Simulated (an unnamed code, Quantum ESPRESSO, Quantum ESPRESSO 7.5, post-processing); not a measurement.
**honeycomb GeS, layer by layer**

What does each added layer of honeycomb GeS bring in screening, and what does it do to the gap?

Main program and level: Quantum ESPRESSO 7.5; plane-wave DFT, RPBE, GBRV ultrasoft pseudopotentials made under PBE (geometry by the unnamed code with PAW datasets; geometry under PBE and PBE-D3(BJ)).

Most raw output is cut from this account.

### Step 1. Starting point

The cell holds 2 atoms: 1 S and 1 Ge. Cell: a = 3.490 Å, b = 3.490 Å, c = 18.360 Å, α = 90.0°, β = 90.0°, γ = 120.0°. It derives from GeS. Vacuum lies along c.

This sheet is a model structure: its symmetry is held, and its stability is not tested here.

### Step 2. Relaxation with the unnamed code, 1 layer

A relaxation in the unnamed code fixes the structure of this slab for the runs on it.

input.yaml

```yaml
crystal:
  lattice:
    - [3.49, 0.0, 0.0]
    - [-1.745, 3.0224286592, 0.0]
    - [0.0, 0.0, 18.36]
  atoms:
    - { symbol: S, position: [0.6666666667, 0.3333333333, 0.462962963] }
    - { symbol: Ge, position: [0.3333333333, 0.6666666667, 0.537037037] }
kpoints:
  mp_grid: { grid: [12, 12, 1] }
hamiltonian:
  xc: pbe
scf:
  occupations: { method: fermi_dirac, width: 0.05 }
  convergence: { dr2_threshold: 1.0e-08 }
efield:
  axis: 3
  dipole_correction: true
  ramp_position: 0.97
  ramp_width: 0.04
relax:
  f_tol: 0.01
  cell: { fix: [c, alpha, beta] }
output:
  write_potential: true
  write_density: true
  volumetric_format: npy
```

Run with:

```bash
$ dft run input.yaml --threads 4 --pin off --max-ram 8192MiB --backend cpu --events-out ev --progress --plain --runs-dir out
```

Wall time 5.3 s (4 threads of Arm Neoverse V1, shared host); peak memory 0.44 GiB; 19 s of CPU time.

Little changed from the start: no atom moved by 0.005 Å and no cell edge by 0.1 %.

Numbers from this step:

| Item | Value |
| --- | --- |
| free energy | -5197.4740 eV |
| Fermi energy | -2.167 eV |
| gap by band count | 2.519 eV |
| symmetry operations | 6 |
| dipole along the normal | 0.04314 e·Å |
| vacuum level at the upper face over a Fermi level inside the gap | 4.534 eV |
| vacuum level at the lower face over a Fermi level inside the gap | 5.273 eV |

### Step 3. Ground state, 1 layer: no field

The zero-field run is the reference. tefield and dipfield are on already, so that all runs share k-points and boundary.

Level of this step: plane-wave DFT, RPBE, GBRV ultrasoft pseudopotentials made under PBE (Quantum ESPRESSO 7.5). input_dft overrides the functional of the files.

n1.f0.in

```
&control
  prefix = 'n1.f0'
  outdir = './out'
  pseudo_dir = './pseudo'
  calculation = 'scf'
  tprnfor = .true.
  tefield = .true.
  dipfield = .true.
/
&system
  ibrav = 0
  nat = 2
  ntyp = 2
  ecutwfc = 40
  ecutrho = 200
  input_dft = 'rpbe'
  occupations = 'smearing'
  smearing = 'fd'
  degauss = 0.004
  edir = 3
  emaxpos = 0.97
  eopreg = 0.04
  eamp = 0.0
  nbnd = 14
/
&electrons
  conv_thr = 1e-09
  mixing_beta = 0.4
  electron_maxstep = 120
  mixing_mode = 'plain'
/
ATOMIC_SPECIES
  S   32.0600  s_pbe_v1.4.uspp.F.UPF
  Ge  72.6300  ge_pbe_v1.4.uspp.F.UPF
CELL_PARAMETERS angstrom
  3.49056634230638 0.00000000000000 0.00000000000000
  -1.74528317115319 3.02291912603225 0.00000000000000
  0.00000000000000 0.00000000000000 18.36000000000000
ATOMIC_POSITIONS crystal
  S   0.666666666667 0.333333333333 0.463102257119
  Ge  0.333333333333 0.666666666667 0.536897742881
K_POINTS automatic
  12 12 1 0 0 0
```

Run with:

```bash
$ OMP_NUM_THREADS=1 mpirun -n 4 pw.x -nk 4 -in n1.f0.in > n1.f0.out
```

Read from the output:

| Quantity | Value |
| --- | --- |
| free energy | -3237.2354 eV |
| Fermi energy | -2.175 eV |
| dipole along the normal | 0.04318 e·Å |
| valence top, on the run's zero | -3.377 eV |
| conduction bottom, on the run's zero | -0.7971 eV |
| gap by band count | 2.580 eV |

The run needed 11 iterations to bring the estimated error under 1e-09 Ry; the largest force on any atom, held or free, is 0.12 eV/Å.

### Step 4. Electrostatic potential, 1 layer

The vacuum level is read from the electrostatic potential (plot_num = 11), averaged over planes.

n1.f0.pot.in

```
&inputpp
  prefix = 'n1.f0'
  outdir = './out'
  filplot = 'n1.f0.pot.dat'
  plot_num = 11
/
```

Run with:

```bash
$ OMP_NUM_THREADS=1 mpirun -n 4 pp.x -in n1.f0.pot.in > n1.f0.pot.out
```

Read from the output:

| Quantity | Value |
| --- | --- |
| slope of the potential above | 8.42e-5 eV/Å |
| upper vacuum line continued to the top atoms, over the valence top | 5.731 eV |
| slope of the potential below | -1.31e-5 eV/Å |
| lower vacuum line continued to the bottom atoms, over the valence top | 6.472 eV |
| vacuum level at the upper face over the valence top of the mesh | 5.732 eV |
| vacuum level at the lower face over the valence top of the mesh | 6.472 eV |

Electrostatic potential energy of an electron, with the sawtooth; zero at the highest filled level of the SCF mesh. Table of potential energy, planar mean by z:

z (Å), potential energy, planar mean (eV) and a bar from the least value:
```
        0        6.3 ##############################
        1        6.5 ##############################
        2        6.5 ##############################
        3        6.5 ##############################
        4        6.5 ##############################
        5        6.5 ##############################
        6        6.5 ##############################
        7        6.1 #############################
        8       -2.1 ###########
        9       -6.3 ##
       10       -7.0 
       11        3.7 ########################
       12        5.6 ############################
       13        5.7 ############################
       14        5.7 ############################
       15        5.7 ############################
       16        5.7 ############################
       17        5.7 ############################
       18        5.9 #############################
```

### Step 5. SCF with pw.x, 1 layer: field 0.1 V/Å

eamp is the field in Hartree atomic units (1 a.u. = 51.42 V/Å). With dipfield on, it is the field in the vacuum beside an isolated sheet. The run starts from the density of the one before.

n1.f1.in, as its differences from the input of step 3:

```diff
@@ -1,3 +1,3 @@
 &control
-  prefix = 'n1.f0'
+  prefix = 'n1.f1'
   outdir = './out'
@@ -22,3 +22,3 @@
   eopreg = 0.04
-  eamp = 0.0
+  eamp = 0.00194469
   nbnd = 14
@@ -30,2 +30,3 @@
   mixing_mode = 'plain'
+  startingpot = 'file'
 /
```

Run with:

```bash
$ cp -r out/n1.f0.save out/n1.f1.save
$ OMP_NUM_THREADS=1 mpirun -n 4 pw.x -nk 4 -in n1.f1.in > n1.f1.out
```

This step gave:

```
free energy                          : -3237.2408 eV
Fermi energy                         : -2.145 eV
dipole along the normal              : 0.06508 e·Å
valence top, on the run's zero       : -3.346 eV
conduction bottom, on the run's zero : -0.7657 eV
```

### Step 6. Electrostatic potential, 1 layer

n1.f1.pot.in

```
&inputpp
  prefix = 'n1.f1'
  outdir = './out'
  filplot = 'n1.f1.pot.dat'
  plot_num = 11
/
```

Run with:

```bash
$ OMP_NUM_THREADS=1 mpirun -n 4 pp.x -in n1.f1.pot.in > n1.f1.pot.out
```

This step gave:

```
slope of the potential above                                          : 0.1001 eV/Å
upper vacuum line continued to the top atoms, over the valence top    : 5.591 eV
slope of the potential below                                          : 0.09998 eV/Å
lower vacuum line continued to the bottom atoms, over the valence top : 6.572 eV
```

The slope in the vacuum is 0.100 eV/Å for an applied 0.10 V/Å, as it should be.

### Step 7. Bands along a path, 1 layer: no field

The density is frozen and the levels are solved along a path.

n1.f0.bands.in, as its differences from the input of step 5:

```diff
@@ -1,7 +1,6 @@
 &control
-  prefix = 'n1.f1'
+  prefix = 'n1.f0.bands'
   outdir = './out'
   pseudo_dir = './pseudo'
-  calculation = 'scf'
-  tprnfor = .true.
+  calculation = 'bands'
   tefield = .true.
@@ -22,3 +21,3 @@
   eopreg = 0.04
-  eamp = 0.00194469
+  eamp = 0.0
   nbnd = 14
@@ -26,7 +25,6 @@
 &electrons
-  conv_thr = 1e-09
+  conv_thr = 1e-07
   mixing_beta = 0.4
   electron_maxstep = 120
-  mixing_mode = 'plain'
-  startingpot = 'file'
+  mixing_mode = 'local-TF'
 /
@@ -42,3 +40,7 @@
   Ge  0.333333333333 0.666666666667 0.536897742881
-K_POINTS automatic
-  12 12 1 0 0 0
+K_POINTS crystal_b
+4
+  0.0000000000 0.0000000000 0.0000000000 12
+  0.5000000000 0.0000000000 0.0000000000 12
+  0.3333333333 0.3333333333 0.0000000000 12
+  0.0000000000 0.0000000000 0.0000000000 1
```

Run with:

```bash
$ cp -r out/n1.f0.save out/n1.f0.bands.save
$ cp out/n1.f0.xml out/n1.f0.bands.xml
$ OMP_NUM_THREADS=1 mpirun -n 4 pw.x -nk 4 -in n1.f0.bands.in > n1.f0.bands.out
```

Read from the output:

```
dipole along the normal              : 0.04318 e·Å
valence top, on the run's zero       : -3.372 eV
conduction bottom, on the run's zero : -0.8208 eV
gap by band count                    : 2.551 eV
```

Band numbers count within the set of bands kept for display. The electronic bands at the labelled points (eV, zero at the highest filled level of the SCF mesh; v1 is the highest filled band, c1 the lowest empty one):

```csv
point,v4,v3,v2,v1,c1,c2,c3,c4
Γ,-6.13,-0.42,-0.42,-0.27,3.11,5.22,5.22,5.34
halfway,-6.11,-2.91,-1.20,-0.03,2.92,5.13,5.73,6.35
M,-7.29,-2.94,-1.79,-0.83,2.64,4.23,5.65,7.25
halfway,-7.21,-3.30,-2.32,-0.69,3.05,5.00,5.01,7.79
K,-7.18,-3.97,-2.19,-0.68,2.74,4.93,5.87,9.09
halfway,-6.20,-2.93,-1.99,0.00,3.44,4.91,5.52,6.70
Γ,-6.13,-0.42,-0.42,-0.27,3.11,5.22,5.22,5.34
```

Along this path the valence top lies between K and Γ and the conduction bottom between Γ and M.

### Step 8. Polarisability from the dipole between 0 and 0.1 V/A, 1 layer

Read from the output:

* change of slope in the vacuum: 0.09998 eV/Å
* polarisability a cell: 3.154 Å³
* sheet polarisability 4πα/A: 3.757 Å

Change of the potential energy, second field less first against z:

```csv
z (Å),"change of the potential energy, second field less first (eV)"
0.0,-0.381
0.5,-0.696
1.0,-0.646
1.5,-0.596
2.0,-0.546
2.5,-0.496
3.0,-0.446
3.5,-0.396
4.0,-0.346
4.5,-0.296
5.0,-0.246
5.5,-0.197
6.0,-0.148
6.5,-0.101
7.0,-0.0580
7.5,-0.0253
8.0,-0.00755
8.5,-8.6e-4
9.0,1.5e-4
9.5,2.9e-4
10.0,0.00294
10.5,0.00780
11.0,0.0202
11.5,0.0473
12.0,0.0862
12.5,0.131
13.0,0.179
13.5,0.229
14.0,0.278
14.5,0.328
15.0,0.378
15.5,0.428
16.0,0.478
16.5,0.528
17.0,0.578
17.5,0.628
18.0,0.299
```

### Step 9. Relaxation with the unnamed code, 2 layers

Level of this step: plane-wave DFT, PBE-D3(BJ), unnamed-code PAW (unnamed code).

System of this step: honeycomb GeS, 2 layers, AA' stacking. The cell holds 4 atoms: 2 S and 2 Ge. Its edges and angles: a = 3.490 Å, b = 3.490 Å, c = 23.020 Å, α = 90.0°, β = 90.0°, γ = 120.0°. It derives from GeS. Vacuum lies along c.

input.yaml, the sections that differ from step 2:

```yaml
crystal:
  lattice:
    - [3.49, 0.0, 0.0]
    - [-1.745, 3.0224286592, 0.0]
    - [0.0, 0.0, 23.02]
  atoms:
    - { symbol: S, position: [0.6666666667, 0.3333333333, 0.3692441355] }
    - { symbol: Ge, position: [0.3333333333, 0.6666666667, 0.4283231972] }
    - { symbol: S, position: [0.3333333333, 0.6666666667, 0.5716768028] }
    - { symbol: Ge, position: [0.6666666667, 0.3333333333, 0.6307558645] }
hamiltonian:
  xc: pbe
  dispersion: d3bj
# kpoints, scf, efield, relax, output: as in step 2
```

Run with:

```bash
$ dft run input.yaml --threads 4 --pin off --max-ram 8192MiB --backend cpu --events-out ev --progress --plain --runs-dir out
```

Run time: 15 s. Hardware: 4 threads; peak memory 0.53 GiB; 57 s of CPU time.

The steps of the relaxation:

| step | energy less that of the first step (eV) | largest force component (eV/Å) | pressure (GPa) | volume (Å³) |
| --- | --- | --- | --- | --- |
| 1 | 0.0000 | 0.2792 | 0.16 | 242.82 |
| 2 | -0.0535 | 0.1264 | -0.04 | 243.04 |
| 3 | -0.0584 | 0.0439 | -0.02 | 240.44 |
| 4 | -0.0589 | 0.0194 | 0.01 | 240.15 |
| 5 | -0.0591 | 0.0067 | 0.01 | 240.26 |
| 6* | -0.0590 | 0.0067 | 0.01 | 240.26 |

Relaxation steps marked * repeat the geometry before them on a plane-wave basis chosen anew for their cell, so energy and pressure can jump there.

```csv
cell as run,before,after,change
a (Å),3.490,3.472,-0.5 %
b (Å),3.490,3.472,-0.5 %
```

The atoms that moved most (Å, along periodic axes as changes of fractional coordinates times the final cell, across vacuum about the mean position):

| atom | dx | dy | dz | length |
| --- | --- | --- | --- | --- |
| Ge4 | 0.000 | 0.000 | 0.258 | 0.258 |
| S1 | 0.000 | 0.000 | -0.258 | 0.258 |
| Ge2 | 0.000 | 0.000 | -0.255 | 0.255 |
| S3 | 0.000 | 0.000 | 0.254 | 0.254 |

Final coordinates:

```xyz
4
Lattice="3.4715 0.0000 0.0000 -1.7358 3.0064 0.0000 0.0000 0.0000 23.0200" Properties=species:S:1:pos:R:3
S     1.7358    1.0021    8.2422
Ge    0.0000    2.0043    9.6054
S     0.0000    2.0043   13.4145
Ge    1.7358    1.0021   14.7778
```

Numbers from this step:

```
free energy                                                      : -10395.7785 eV
Fermi energy                                                     : -0.4504 eV
gap by band count                                                : 1.652 eV
dipole along the normal                                          : 0.08264 e·Å
vacuum level at the upper face over a Fermi level inside the gap : 4.148 eV
vacuum level at the lower face over a Fermi level inside the gap : 5.580 eV
```

### Step 10. SCF with pw.x, 2 layers: no field

Level of this step: plane-wave DFT, RPBE, GBRV ultrasoft pseudopotentials made under PBE (Quantum ESPRESSO 7.5). input_dft overrides the functional of the files.

n2.f0.in

```
&control
  prefix = 'n2.f0'
  outdir = './out'
  pseudo_dir = './pseudo'
  calculation = 'scf'
  tprnfor = .true.
  tefield = .true.
  dipfield = .true.
/
&system
  ibrav = 0
  nat = 4
  ntyp = 2
  ecutwfc = 40
  ecutrho = 200
  input_dft = 'rpbe'
  occupations = 'smearing'
  smearing = 'fd'
  degauss = 0.004
  edir = 3
  emaxpos = 0.97
  eopreg = 0.04
  eamp = 0.0
  nbnd = 24
/
&electrons
  conv_thr = 1e-09
  mixing_beta = 0.4
  electron_maxstep = 120
  mixing_mode = 'plain'
/
ATOMIC_SPECIES
  S   32.0600  s_pbe_v1.4.uspp.F.UPF
  Ge  72.6300  ge_pbe_v1.4.uspp.F.UPF
CELL_PARAMETERS angstrom
  3.47154826270593 -0.00000000000000 -0.00000000000000
  -1.73577413135297 3.00644898596707 -0.00000000000000
  -0.00000000000000 -0.00000000000000 23.02000000000000
ATOMIC_POSITIONS crystal
  S   0.666666666667 0.333333333333 0.358047177540
  Ge  0.333333333333 0.666666666667 0.417264648873
  S   0.333333333333 0.666666666667 0.582731842002
  Ge  0.666666666667 0.333333333333 0.641956331586
K_POINTS automatic
  12 12 1 0 0 0
```

Run with:

```bash
$ OMP_NUM_THREADS=1 mpirun -n 4 pw.x -nk 4 -in n2.f0.in > n2.f0.out
```

Read from the output:

| Quantity | Value |
| --- | --- |
| free energy | -6474.3936 eV |
| Fermi energy | -0.3511 eV |
| dipole along the normal | 0.08380 e·Å |
| valence top, on the run's zero | -1.225 eV |
| conduction bottom, on the run's zero | 0.4786 eV |
| gap by band count | 1.703 eV |

### Step 11. Potential by pp.x, 2 layers

n2.f0.pot.in

```
&inputpp
  prefix = 'n2.f0'
  outdir = './out'
  filplot = 'n2.f0.pot.dat'
  plot_num = 11
/
```

Run with:

```bash
$ OMP_NUM_THREADS=1 mpirun -n 4 pp.x -in n2.f0.pot.in > n2.f0.pot.out
```

Read from the output:

| Property | Result |
| --- | --- |
| slope of the potential above | 1.18e-4 eV/Å |
| upper vacuum line continued to the top atoms, over the valence top | 4.899 eV |
| slope of the potential below | -2.65e-5 eV/Å |
| lower vacuum line continued to the bottom atoms, over the valence top | 6.352 eV |
| vacuum level at the upper face over the valence top of the mesh | 4.899 eV |
| vacuum level at the lower face over the valence top of the mesh | 6.352 eV |

### Step 12. SCF with pw.x, 2 layers: field 0.1 V/Å

n2.f1.in, as its differences from the input of step 10:

```diff
@@ -1,3 +1,3 @@
 &control
-  prefix = 'n2.f0'
+  prefix = 'n2.f1'
   outdir = './out'
@@ -22,3 +22,3 @@
   eopreg = 0.04
-  eamp = 0.0
+  eamp = 0.00194469
   nbnd = 24
@@ -30,2 +30,3 @@
   mixing_mode = 'plain'
+  startingpot = 'file'
 /
```

Run with:

```bash
$ cp -r out/n2.f0.save out/n2.f1.save
$ OMP_NUM_THREADS=1 mpirun -n 4 pw.x -nk 4 -in n2.f1.in > n2.f1.out
```

Numbers from this step:

| Item | Value |
| --- | --- |
| free energy | -6474.4042 eV |
| Fermi energy | -0.3158 eV |
| dipole along the normal | 0.1279 e·Å |
| valence top, on the run's zero | -1.242 eV |
| conduction bottom, on the run's zero | 0.5680 eV |
| gap by band count | 1.810 eV |

### Step 13. Electrostatic potential, 2 layers

n2.f1.pot.in

```
&inputpp
  prefix = 'n2.f1'
  outdir = './out'
  filplot = 'n2.f1.pot.dat'
  plot_num = 11
/
```

Run with:

```bash
$ OMP_NUM_THREADS=1 mpirun -n 4 pp.x -in n2.f1.pot.in > n2.f1.pot.out
```

Numbers from this step:

| Item | Value |
| --- | --- |
| slope of the potential above | 0.1001 eV/Å |
| upper vacuum line continued to the top atoms, over the valence top | 4.870 eV |
| slope of the potential below | 0.09997 eV/Å |
| lower vacuum line continued to the bottom atoms, over the valence top | 6.434 eV |

The slope in the vacuum is 0.100 eV/Å for an applied 0.10 V/Å, as it should be.

### Step 14. Band structure, 2 layers: no field

n2.f0.bands.in, as its differences from the input of step 12:

```diff
@@ -1,7 +1,6 @@
 &control
-  prefix = 'n2.f1'
+  prefix = 'n2.f0.bands'
   outdir = './out'
   pseudo_dir = './pseudo'
-  calculation = 'scf'
-  tprnfor = .true.
+  calculation = 'bands'
   tefield = .true.
@@ -22,3 +21,3 @@
   eopreg = 0.04
-  eamp = 0.00194469
+  eamp = 0.0
   nbnd = 24
@@ -26,7 +25,6 @@
 &electrons
-  conv_thr = 1e-09
+  conv_thr = 1e-07
   mixing_beta = 0.4
   electron_maxstep = 120
-  mixing_mode = 'plain'
-  startingpot = 'file'
+  mixing_mode = 'local-TF'
 /
@@ -44,3 +42,7 @@
   Ge  0.666666666667 0.333333333333 0.641956331586
-K_POINTS automatic
-  12 12 1 0 0 0
+K_POINTS crystal_b
+4
+  0.0000000000 0.0000000000 0.0000000000 12
+  0.5000000000 0.0000000000 0.0000000000 12
+  0.3333333333 0.3333333333 0.0000000000 12
+  0.0000000000 0.0000000000 0.0000000000 1
```

Run with:

```bash
$ cp -r out/n2.f0.save out/n2.f0.bands.save
$ cp out/n2.f0.xml out/n2.f0.bands.xml
$ OMP_NUM_THREADS=1 mpirun -n 4 pw.x -nk 4 -in n2.f0.bands.in > n2.f0.bands.out
```

Read from the output:

```
dipole along the normal              : 0.08380 e·Å
valence top, on the run's zero       : -1.218 eV
conduction bottom, on the run's zero : 0.4512 eV
gap by band count                    : 1.669 eV
```

Band numbers count within the set of bands kept for display. The electronic bands at the labelled points (eV, zero at the highest filled level of the SCF mesh; v1 is the highest filled band, c1 the lowest empty one):

| point | v4 | v3 | v2 | v1 | c1 | c2 | c3 | c4 |
| --- | --- | --- | --- | --- | --- | --- | --- | --- |
| Γ | -1.23 | -0.48 | -0.48 | -0.21 | 2.36 | 3.27 | 4.44 | 4.44 |
| halfway | -2.03 | -1.28 | -1.02 | -0.04 | 2.09 | 2.88 | 4.31 | 4.92 |
| M | -2.62 | -1.87 | -1.75 | -0.95 | 1.78 | 2.49 | 3.32 | 4.22 |
| halfway | -3.23 | -2.46 | -1.59 | -0.81 | 2.14 | 2.90 | 4.06 | 4.21 |
| K | -3.13 | -2.34 | -1.55 | -0.80 | 1.80 | 2.59 | 4.02 | 4.61 |
| halfway | -2.83 | -2.09 | -0.97 | -0.03 | 2.60 | 3.34 | 4.17 | 4.71 |
| Γ | -1.23 | -0.48 | -0.48 | -0.21 | 2.36 | 3.27 | 4.44 | 4.44 |

Along this path the valence top lies between K and Γ and the conduction bottom between Γ and M.

### Step 15. Polarisability from the dipole between 0 and 0.1 V/A, 2 layers

This step gave:

```
change of slope in the vacuum : 0.09997 eV/Å
polarisability a cell         : 6.357 Å³
sheet polarisability 4πα/A    : 7.654 Å
```

The change of the potential energy, second field less first by z:

```
z (Å)  change of the potential energy, second field less first (eV)
    0                                                        -0.393
    1                                                        -0.677
    2                                                        -0.577
    3                                                        -0.477
    4                                                        -0.377
    5                                                        -0.278
    6                                                        -0.180
    7                                                       -0.0967
    8                                                       -0.0606
    9                                                       -0.0576
   10                                                       -0.0531
   11                                                       -0.0290
   12                                                        0.0311
   13                                                        0.0693
   14                                                        0.0733
   15                                                        0.0757
   16                                                        0.0954
   17                                                         0.165
   18                                                         0.259
   19                                                         0.358
   20                                                         0.458
   21                                                         0.558
   22                                                         0.658
```

[end of part 1 of 2]

[Logs are printed without paths, hosts, clocks, repeated set-up lines and the standing remarks that a program may print on its own settings, such as how far it seeks lower states.]

[Hosts, paths, dates, database ids (printed as entryN), source tags and the programs' standing remarks are cut or masked in the printed files.]

[Maps of the electrostatic potential energy from the unnamed code leave out the sawtooth potential of an applied field or a dipole correction, so their vacuum need not be flat; planar profiles and work functions include it.]
